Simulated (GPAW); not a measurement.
## Nb chain with a C atom bridging one bond: current against bias, fitted and tested on a withheld row

System: Nb chain with a C atom bridging one bond, 14 Nb and 1 C in the cell. Cell as run: a = 9.000, b = 9.000, c = 33.100 Å, angles 90.0, 90.0, 90.0°, 15 atoms. From the study “A Nb chain with a C atom bridging one bond: transmission at several levels”.

Method: GPAW LCAO, PAW setups; Landauer transmission from Green's functions with principal layers (ASE), zero bias; GPAW LCAO, PAW setups; Landauer transmission from Green's functions with principal layers (ASE), zero bias (GPAW 26.7.0). Settings shared by all rows: DZP basis, PBE, grid spacing 0.2 Å, smearing width 0.1 eV, energies (-2, 2, 0.05) eV, broadening 0.0001 eV, 1×1×3 SCF mesh, 10 k-points along the leads, period 11.75 Å, temperature 300 K. The geometry was built from estimated bond lengths and not relaxed, so the numbers describe this model structure. The run had no spin polarisation, so a magnetic state, which chains and small molecules with open shells often have, wasn't tested. The currents use the zero-bias T(E) throughout, which holds only while the bias is small against the distance to the nearest feature.

Current through one cell, from the zero-bias transmission. not self-consistent under bias; the bias window is split evenly.

Results; the value marked ? is withheld:

```tsv
bias (V)	current (μA)
0.1	34.5
0.2	68.9
0.5	170.0
1	?
1.5	458.6
2	592.9
```

**Question.** Choose a law, fit it, and give the withheld current (bias = 1 V).

**Law.** With a transmission fixed at zero bias and a window split evenly, the current is odd in the bias: the first term is the conductance and the next ones follow the change of the transmission across the window. In symbols, I = c1 V + c3 V³ + c5 V⁵, with current in μA.

**Fit.** Least squares on 5 rows gives c1 = 345.922, c3 = -24.922 and c5 = 3.1385.

```tsv
bias (V)	computed	fit	computed − fit
0.1	34.5	34.57	-0.07
0.2	68.9	68.99	-0.09
0.5	170.0	169.94	0.06
1.5	458.6	458.60	0.00
2	592.9	592.90	0.00
```

In this fit the linear term is a conductance of 4.46 G₀ (G₀ = 77.48 μS).

**Prediction.** At bias = 1 V the law predicts 324.14 μA. The computed value is 320.7 μA, 3.44 below the prediction (1.1 % of it). The row lies between fitted rows, so this is an interpolation. The miss is 63 times the rms residual of the fit, 0.05.

The run (GPAW, transmission, PBE, LCAO, Nb14C, 15 atoms, k-mesh 1×1×3, basis dzp, transverse mesh 1×1) took 3.9 min on 1 thread of Arm Neoverse V1, shared host.

[Logs are printed without paths, hosts, clocks, repeated set-up lines and the standing remarks that a program may print on its own settings, such as how far it seeks lower states.]

[Hosts, paths, dates, database ids (printed as entryN), source tags and the programs' standing remarks are cut or masked in the printed files.]
